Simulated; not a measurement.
# Al(100) / 5.0 Å / 3 layers Cr(100) / 5.0 Å / Al(100): current against voltage

Does scattering inside the middle film matter for Al(100) / 5.0 Å / 3 layers Cr(100) / 5.0 Å / Al(100)?

Calculated with an electronic-structure code; plane-wave DFT, PBE, PAW files; density and current solved under bias between two reservoirs (Landauer), atoms on ideal sites; PAW set soft_1.

## Step 1: Starting point

The cell holds 27 atoms: 24 Al and 3 Cr. Cell: a = 2.862 Å, b = 2.862 Å, c = 71.455 Å, α = 90.0°, β = 90.0°, γ = 90.0°. It derives from Al and Cr. Regions: left lead, 12 atoms (12 Al); right lead, 12 atoms (12 Al); film, 3 atoms (3 Cr). Vacuum lies along c.

## Step 2: With a voltage probe of 100 meV

The density is solved on a 7×7 mesh with one point along the slab's normal, since vacuum closes the cell; the transmission takes a finer 12×12 mesh, because tunnelling weighs small parts of the zone. The current is taken at 300 K, and the energy step of 0.036 eV resolves that Fermi function; the density is filled with the wider smearing of 0.1 eV, which the coarser mesh needs. The outer part of each lead acts as a reservoir. The middle film gets a voltage probe: a level width of 0.1 eV and a Fermi level of its own, at which no net current enters it.

The input, input.yaml:

```yaml
crystal:
  lattice:
    - [2.862347037, 0.0, 0.0]
    - [0.0, 2.862347037, 0.0]
    - [0.0, 0.0, 71.4551640178]
  atoms:
    - { symbol: Al, position: [0.0, 0.0, 0.0979635285] }
    - { symbol: Al, position: [0.5, 0.5, 0.1262887732] }
    - { symbol: Al, position: [0.0, 0.0, 0.1546140178] }
    - { symbol: Al, position: [0.5, 0.5, 0.1829392624] }
    - { symbol: Al, position: [0.0, 0.0, 0.211264507] }
    - { symbol: Al, position: [0.5, 0.5, 0.2395897516] }
    - { symbol: Al, position: [0.0, 0.0, 0.2679149963] }
    - { symbol: Al, position: [0.5, 0.5, 0.2962402409] }
    - { symbol: Al, position: [0.0, 0.0, 0.3245654855] }
    - { symbol: Al, position: [0.5, 0.5, 0.3528907301] }
    - { symbol: Al, position: [0.0, 0.0, 0.3812159747] }
    - { symbol: Al, position: [0.5, 0.5, 0.4095412193] }
    - { symbol: Cr, position: [0.0, 0.0, 0.4795151683] }
    - { symbol: Cr, position: [0.5, 0.5, 0.5] }
    - { symbol: Cr, position: [0.0, 0.0, 0.5204848317] }
    - { symbol: Al, position: [0.5, 0.5, 0.5904587807] }
    - { symbol: Al, position: [0.0, 0.0, 0.6187840253] }
    - { symbol: Al, position: [0.5, 0.5, 0.6471092699] }
    - { symbol: Al, position: [0.0, 0.0, 0.6754345145] }
    - { symbol: Al, position: [0.5, 0.5, 0.7037597591] }
    - { symbol: Al, position: [0.0, 0.0, 0.7320850037] }
    - { symbol: Al, position: [0.5, 0.5, 0.7604102484] }
    - { symbol: Al, position: [0.0, 0.0, 0.788735493] }
    - { symbol: Al, position: [0.5, 0.5, 0.8170607376] }
    - { symbol: Al, position: [0.0, 0.0, 0.8453859822] }
    - { symbol: Al, position: [0.5, 0.5, 0.8737112268] }
    - { symbol: Al, position: [0.0, 0.0, 0.9020364715] }
kpoints:
  mp_grid: { grid: [7, 7, 1] }
hamiltonian:
  xc: pbe
  pseudopotentials: { kind: paw, paw: { folder: soft_1 } }
scf:
  occupations: { method: fermi_dirac, width: 0.1 }
  max_iter: 80
output:
  current_voltage:
    leads: [[5, 7], [20, 22]]
    bias: [0.5]
    kmesh: [12, 12]
    de: 0.036
    electrode_ends: [11, 15]
    voltage_probe: { sites: [12, 14], broadening: 0.1 }
  write_potential: true
  write_density: true
  volumetric_format: npy
```

Started as:

```bash
dft run input.yaml --threads 4 --pin off --max-ram 15360MiB --backend cpu --events-out ev --progress --plain --runs-dir out
```

Numbers of over 12 decimals in the logs are rounded to 6 here.

The program printed:

```text
Engine: dft, aarch64-unknown-linux-gnu
Pseudopotentials: kind: paw
Pseudopotential: Al, paw, valence charge 3, recommended cutoff 420 eV (normal), soft_1/Al.paw
Pseudopotential: Cr, paw, valence charge 14, recommended cutoff 420 eV (normal), soft_1/Cr.paw
Functional definition: PBE
  parameter kappa = 0.804
  parameter beta = 0.066725
  exchange = pbe_x(kappa = kappa, mu = beta*pi^2/3)
  correlation = pbe_c(beta = beta)
Crystal: 27 atoms, lattice volume = 585.434 Å³
Basis set: ecut = 420 eV, 11459 PW (Γ)
Bands: 84, of which v1, the nominal top of the filled ones, is band 57 counted from 1 (56 counted from 0)
Symmetry: 16 space group operations
Space group: P4/mmm (ITA 123), of the structure as read, at distance tolerance 8.4e-5 Å
k-points: 10 of 49
Non-local potential: Al, projectors of the file, l = 0: 2, l = 1: 2, l = 2: 1
Non-local potential: Cr, projectors of the file, l = 0: 3, l = 1: 2, l = 2: 3, l = 3: 1
PAW form: soft (Blöchl's): semilocal exchange-correlation on the pseudo side does not see the compensation charge
PAW one-centre angular grid: Al, 110 points (default); XC on 64 Gauss nodes
PAW one-centre angular grid: Cr, 590 points (default); XC on 64 Gauss nodes
Initial wavefunctions: pseudopotential atomic-orbital guess
Functional: x = pbe(κ = 0.804, μ = 0.219515), c = pbe(β = 0.066725)
SCF iter   1: F=—  HF=-23039.689162 eV  |F-HF|=—  |Δ(HF+E_count)|=         —  Δρ=1.10e-1  dr2=1.37e3  ethr=3.10e-3  ⟨swp⟩=9.2  Hψ=4385  notcnv=0  defer=2
preconditioner: auto → LDOS  [metal: Δε(μ)=0.006 eV  Ē_g=6.092 eV  σ=0.100 eV  W_gap=0.01  n_scr=46 (ndim 8)  ℏωp=14.6 eV  f_vac=0.136  D(μ)=14.22/eV (n_scr^D=46)  β→1.0]
SCF iter   2: F=—  HF=-23079.126661 eV  |F-HF|=—  |Δ(HF+E_count)|=    3.94e1  Δρ=2.82e-1  dr2=3.42e3  ethr=3.10e-3  ⟨swp⟩=8.4  Hψ=4390  notcnv=0  defer=34  recentre
SCF iter   3: F=—  HF=-23033.787845 eV  |F-HF|=—  |Δ(HF+E_count)|=    4.53e1  Δρ=1.00e-1  dr2=8.34e2  ethr=3.10e-3  ⟨swp⟩=7.2  Hψ=3187  notcnv=0  defer=39
SCF iter   4: F=—  HF=-23028.359319 eV  |F-HF|=—  |Δ(HF+E_count)|=    5.43e0  Δρ=1.68e-2  dr2=6.92e0  ethr=3.10e-3  ⟨swp⟩=6.6  Hψ=2463  notcnv=0  defer=29
SCF iter   5: F=—  HF=-23028.004382 eV  |F-HF|=—  |Δ(HF+E_count)|=   3.55e-1  Δρ=9.37e-3  dr2=1.73e1  ethr=3.10e-3  ⟨swp⟩=2.2  Hψ=1337  notcnv=0  defer=28  recentre
SCF iter   6: F=—  HF=-23027.916060 eV  |F-HF|=—  |Δ(HF+E_count)|=   8.83e-2  Δρ=6.16e-3  dr2=6.94e0  ethr=3.10e-3  ⟨swp⟩=3.2  Hψ=982  notcnv=0  defer=23
SCF iter   7: F=—  HF=-23027.918561 eV  |F-HF|=—  |Δ(HF+E_count)|=   2.50e-3  Δρ=3.83e-3  dr2=2.08e0  ethr=3.10e-3  ⟨swp⟩=2.1  Hψ=1168  notcnv=0  defer=26
SCF iter   8: F=—  HF=-23027.917197 eV  |F-HF|=—  |Δ(HF+E_count)|=   1.36e-3  Δρ=7.92e-4  dr2=4.92e-2  ethr=1.82e-3  ⟨swp⟩=1.2  Hψ=826  notcnv=0  defer=29
SCF iter   9: F=—  HF=-23027.915878 eV  |F-HF|=—  |Δ(HF+E_count)|=   1.32e-3  Δρ=8.21e-4  dr2=5.82e-3  ethr=4.32e-5  ⟨swp⟩=2.0  Hψ=1175  notcnv=0  defer=29
SCF iter  10: F=—  HF=-23027.915744 eV  |F-HF|=—  |Δ(HF+E_count)|=   1.34e-4  Δρ=2.56e-4  dr2=2.92e-3  ethr=5.11e-6  ⟨swp⟩=1.8  Hψ=1005  notcnv=0  defer=29
SCF iter  11: F=—  HF=-23027.915785 eV  |F-HF|=—  |Δ(HF+E_count)|=   4.15e-5  Δρ=8.16e-5  dr2=1.30e-4  ethr=2.57e-6  ⟨swp⟩=1.4  Hψ=819  notcnv=0  defer=29
SCF iter  12: F=—  HF=-23027.915798 eV  |F-HF|=—  |Δ(HF+E_count)|=   1.28e-5  Δρ=1.83e-5  dr2=3.16e-6  ethr=1.14e-7  ⟨swp⟩=2.0  Hψ=1202  notcnv=0  defer=29
SCF iter  13: F=—  HF=-23027.915748 eV  |F-HF|=—  |Δ(HF+E_count)|=   5.04e-5  Δρ=9.39e-6  dr2=5.50e-6  ethr=2.77e-9  ⟨swp⟩=2.6  Hψ=1517  notcnv=0  defer=29
SCF iter  14: F=—  HF=-23027.915748 eV  |F-HF|=—  |Δ(HF+E_count)|=   5.15e-8  Δρ=1.98e-6  dr2=1.75e-7  ethr=2.77e-9  ⟨swp⟩=1.8  Hψ=904  notcnv=0  defer=29
SCF iter  15: F=-23027.915748 eV  HF=-23027.915748 eV  |F-HF|=2.53e-8  |Δ(HF+E_count)|=   2.75e-8  Δρ=1.17e-6  dr2=2.88e-8  ethr=8.77e-11  ⟨swp⟩=25.6  Hψ=4003  notcnv=0
SCF 1 converged in 15 iterations: F = -23027.915748 eV  dr2 = 2.88e-8
  greatest PAW one-centre occupation: 1.000 electrons in one spin orbital (limit 2), on the Cr atom at site 13 (counted from 0), in its partial waves of l = 0
bias +0 V, iteration  1: dr2 6.19e-2 eV, mean Fermi level 5.5074 eV
bias +0 V, iteration  2: dr2 1.52e-3 eV, mean Fermi level 5.5024 eV
bias +0 V, iteration  3: dr2 1.21e-3 eV, mean Fermi level 5.5018 eV
bias +0 V, iteration  4: dr2 1.03e-4 eV, mean Fermi level 5.5017 eV
bias +0 V, iteration  5: dr2 6.49e-6 eV, mean Fermi level 5.5016 eV
bias +0 V, iteration  6: dr2 7.51e-7 eV, mean Fermi level 5.5015 eV
bias +0 V, iteration  7: dr2 6.14e-8 eV, mean Fermi level 5.5015 eV
transmission: 116 of 1148 steps passed
transmission: 231 of 1148 steps passed
[...]
transmission: 1148 of 1148 steps passed
bias +0.5 V, iteration  1: dr2 1.19e2 eV, mean Fermi level 5.4859 eV
bias +0.5 V, iteration  2: dr2 1.99e1 eV, mean Fermi level 5.4901 eV
bias +0.5 V, iteration  3: dr2 2.05e-1 eV, mean Fermi level 5.5057 eV
bias +0.5 V, iteration  4: dr2 4.35e-3 eV, mean Fermi level 5.5031 eV
bias +0.5 V, iteration  5: dr2 9.40e-4 eV, mean Fermi level 5.5034 eV
bias +0.5 V, iteration  6: dr2 5.27e-5 eV, mean Fermi level 5.5033 eV
bias +0.5 V, iteration  7: dr2 2.04e-4 eV, mean Fermi level 5.5031 eV
bias +0.5 V, iteration  8: dr2 2.53e-6 eV, mean Fermi level 5.5034 eV
bias +0.5 V, iteration  9: dr2 2.50e-7 eV, mean Fermi level 5.5034 eV
bias +0.5 V, iteration 10: dr2 7.75e-8 eV, mean Fermi level 5.5035 eV
transmission: 116 of 1148 steps passed
transmission: 231 of 1148 steps passed
[...]
transmission: 1148 of 1148 steps passed
bias +0.5 V, iteration  1: dr2 5.60e0 eV, mean Fermi level 5.5364 eV
bias +0.5 V, iteration  2: dr2 2.86e-1 eV, mean Fermi level 5.5179 eV
bias +0.5 V, iteration  3: dr2 1.18e-2 eV, mean Fermi level 5.5146 eV
bias +0.5 V, iteration  4: dr2 1.35e-4 eV, mean Fermi level 5.5131 eV
bias +0.5 V, iteration  5: dr2 7.50e-6 eV, mean Fermi level 5.5131 eV
bias +0.5 V, iteration  6: dr2 2.14e-6 eV, mean Fermi level 5.5131 eV
bias +0.5 V, iteration  7: dr2 4.02e-7 eV, mean Fermi level 5.5131 eV
bias +0.5 V, iteration  8: dr2 1.02e-7 eV, mean Fermi level 5.5131 eV
bias +0.5 V, iteration  9: dr2 1.35e-8 eV, mean Fermi level 5.5131 eV
transmission: 116 of 1148 steps passed
transmission: 231 of 1148 steps passed
[...]
transmission: 1148 of 1148 steps passed
bias +0.5 V, iteration  1: dr2 1.63e0 eV, mean Fermi level 5.4960 eV
bias +0.5 V, iteration  2: dr2 1.32e-1 eV, mean Fermi level 5.5045 eV
bias +0.5 V, iteration  3: dr2 1.93e-2 eV, mean Fermi level 5.5066 eV
bias +0.5 V, iteration  4: dr2 2.09e-3 eV, mean Fermi level 5.5076 eV
bias +0.5 V, iteration  5: dr2 9.20e-5 eV, mean Fermi level 5.5080 eV
bias +0.5 V, iteration  6: dr2 7.05e-7 eV, mean Fermi level 5.5081 eV
bias +0.5 V, iteration  7: dr2 1.95e-6 eV, mean Fermi level 5.5081 eV
bias +0.5 V, iteration  8: dr2 6.16e-8 eV, mean Fermi level 5.5082 eV
transmission: 116 of 1148 steps passed
transmission: 231 of 1148 steps passed
[...]
transmission: 1148 of 1148 steps passed
WARN: The output density's exchange-correlation potential varies sharply where the density is thin. Do not read a vacuum level from v_tot or v_xc, or from such a field of the output density. On a cell that repeats whose density bears no net charge and no dipole along the vacuum's axis use v_es (v_loc + v_h of the components); under efield.dipole_correction with no amplitude use v_es + v_field, which holds any externa [...]
SCF converged after 15 iterations
Free energy (F): -23027.915748 eV
Harris-Foulkes:  -23027.915748 eV  (|F-HF|=2.53e-8)
Internal energy: -23027.387059 eV  (E = F + TS)
E sigma→0 (E₀):  -23027.651403 eV
Entropy (-TS):   -0.528689 eV (-19.581 meV/atom)
Fermi energy:    5.513703 eV
--- Per-component energies (eV) ---
  E_band       = -919.117519
  E_kinetic    = 1428.270027
  E_local      = -182910.042253  (includes V_loc(G=0)·N_el)
  E_nonlocal   = 371.883465
  E_hartree    = 91107.461520
  E_xc         = -1239.470746
  E_vxc        = -1125.400814  (∫ρ·V_xc dr)
  E_paw        = -14924.261073  (= ΣΔE_a)
  E_vpaw       = -898.675247  (= ΣTr[D̂ρ^β])
  E_aug_tail   = 0.002264  (compensation charges beyond the density's cutoff)
  E_ewald      = 83138.769737
  E_smearing   = -0.528689  (= −TS)
  E_closure    = -0.000000  (closes the sum)
  Σ components = -23027.915748   (vs F -23027.915748, Δ=0.00e0)
--- Band table (eV; the first three rows and the last of 10) ---
  k-point 0: bands = [... 53 lower, 6.2861, 6.3040, 6.5238, 7.1267, 7.1267, 7.2866, 7.5132, 7.5609, ... 23 higher]
  k-point 1: bands = [... 53 lower, 6.2730, 6.5731, 6.5813, 6.7366, 7.1130, 7.1136, 7.2891, 7.3102, ... 23 higher]
  k-point 2: bands = [... 53 lower, 4.6282, 4.7231, 4.7231, 5.0619, 5.3113, 5.3114, 5.8779, 5.9467, ... 23 higher]
  k-point 9: bands = [... 53 lower, 4.9327, 4.9327, 5.3661, 5.3662, 5.3685, 5.3687, 5.5418, 5.5418, ... 23 higher]
--- Current–voltage curve ---
  leads      : [5, 7] from 7.00 to 29.26 and [20, 22] from 42.19 to 64.46 Å, reservoirs outside 21.17 and 50.29
  electrodes : end at 29.26 and 42.19 Å
  density    : 139 bands, filled at a thermal energy of 1.000e-1 eV; current at 300 K
  bias (V)   current (A)   every other point   every other energy   edges, levels   drop (V)   electrons moved   misfit (meV)   iterations
        +0      0.0000e0            0.0000e0             0.0000e0        0.0000e0     +0.000            0.00e0           51.6   7
      +0.5     2.5961e-6           2.7352e-6            2.5967e-6      7.8736e-11     +0.474           4.56e-3           50.8   27
  At 0 V the conductance is 5.2605e-6 S, 6.4207e13 S/m².
```

The job ended after 4.6 min (4 threads of Arm Neoverse V2, shared host; peak memory 2.7 GiB; 17 min of CPU time).

This run has no spin polarisation, although Cr can carry a moment.

Numbers from this step:

```yaml
free_energy: -23027.9157 eV
energy_at_zero_smearing: -23027.6514 eV
fermi_energy: 5.514 eV
conductance_at_0_v: 6.42e13 S/m²
conductance_at_0_v_per_cell: 0.06789 G₀
current_at_0p5_v: 2.60e-6 A
voltage_drop_at_0p5_v: 0.4741 V
cell_area: 8.193 Å²
i_v_at_the_lowest_positive_bias_per_cell: 0.06701 G₀
```

Cell area 8.193 Å². Table of current through one cell, I by bias:

```csv
bias (V),"current through one cell, I (μA)"
0.000,0
0.500,2.60
```

Curves for up to five of the biases; the window between the two Fermi levels is ±V/2. Transmission per spin, zone mean against energy, zero at the mean Fermi level; read off at these points:

| energy (eV) | 0 V | 0.5 V |
| --- | --- | --- |
| -0.540 | - | 0.00248 |
| -0.504 | - | 0.00313 |
| -0.432 | - | 0.00525 |
| -0.396 | - | 0.00663 |
| -0.324 | - | 0.0101 |
| -0.288 | 0.0111 | 0.0122 |
| -0.216 | 0.0152 | 0.0158 |
| -0.180 | 0.0168 | 0.0168 |
| -0.144 | 0.0179 | 0.0172 |
| -0.072 | 0.0180 | 0.0168 |
| -0.036 | 0.0175 | 0.0185 |
| 0.000 | 0.0226 | 0.0158 |
| 0.036 | 0.0162 | 0.0145 |
| 0.072 | 0.0153 | 0.0136 |
| 0.144 | 0.0138 | 0.0112 |
| 0.180 | 0.0163 | 0.0101 |
| 0.216 | 0.0172 | 0.00928 |
| 0.288 | 0.00956 | 0.00853 |
| 0.324 | - | 0.00817 |
| 0.396 | - | 0.00742 |
| 0.432 | - | 0.00727 |
| 0.504 | - | 0.00724 |
| 0.540 | - | 0.00795 |

Open channels of the leads at 0 V, zone mean against energy, zero at the Fermi level:

```
energy (eV)  channels left  channels right
     -0.288           1.73            1.73
     -0.252           1.73            1.73
     -0.216           1.73            1.73
     -0.180           1.73            1.73
     -0.144           1.73            1.73
     -0.108           1.78            1.78
     -0.072           1.78            1.78
     -0.036           1.59            1.59
      0.000           1.59            1.59
      0.036           1.65            1.65
      0.072           1.56            1.56
      0.108           1.48            1.48
      0.144           1.48            1.48
      0.180           1.49            1.49
      0.216           1.49            1.49
      0.252           1.49            1.49
      0.288           1.60            1.60
```

The Hartree potential energy less that at 0 V, planar mean, 0.5 V by z:

z (Å), Hartree potential energy less that at 0 V, planar mean, 0.5 V (eV) and a bar from the least value:
```
      0.0     -0.009 ##############
      2.5      0.115 #####################
      5.0      0.231 ############################
      7.5      0.257 ##############################
     10.0      0.255 ##############################
     12.5      0.254 ##############################
     15.0      0.253 ##############################
     17.5      0.250 ##############################
     20.0      0.248 #############################
     22.5      0.247 #############################
     25.0      0.245 #############################
     27.5      0.246 #############################
     30.0      0.247 #############################
     32.5     -0.009 ##############
     35.0     -0.033 #############
     37.5     -0.032 #############
     40.0     -0.152 ######
     42.5     -0.233 #
     45.0     -0.229 #
     47.5     -0.231 #
     50.0     -0.226 #
     52.5     -0.227 #
     55.0     -0.238 
     57.5     -0.244 
     60.0     -0.241 
     62.5     -0.238 
     65.0     -0.241 
     67.5     -0.198 ###
     70.0     -0.080 ##########
```

The biased cycles converged, and the potential of a lead differs from one period to the next by at most 52 meV, more than the few hundredths of an eV wanted.

By hand: at 0.5 V the transmission averages 0.0145 per spin between −V/2 and V/2, so I ≈ G0 T V = 7.748×10⁻⁵ S × 0.0145 × 0.5 V = 5.6e-7 A, against 2.6e-6 A from the program's sum. The listed transmission is the coherent part alone; the rest of the current passes by way of the voltage probe.

[end of part 1 of 2]

[Logs are printed without paths, hosts, clocks, repeated set-up lines and the standing remarks that a program may print on its own settings, such as how far it seeks lower states.]

[Hosts, paths, dates, database ids (printed as entryN), source tags and the programs' standing remarks are cut or masked in the printed files.]
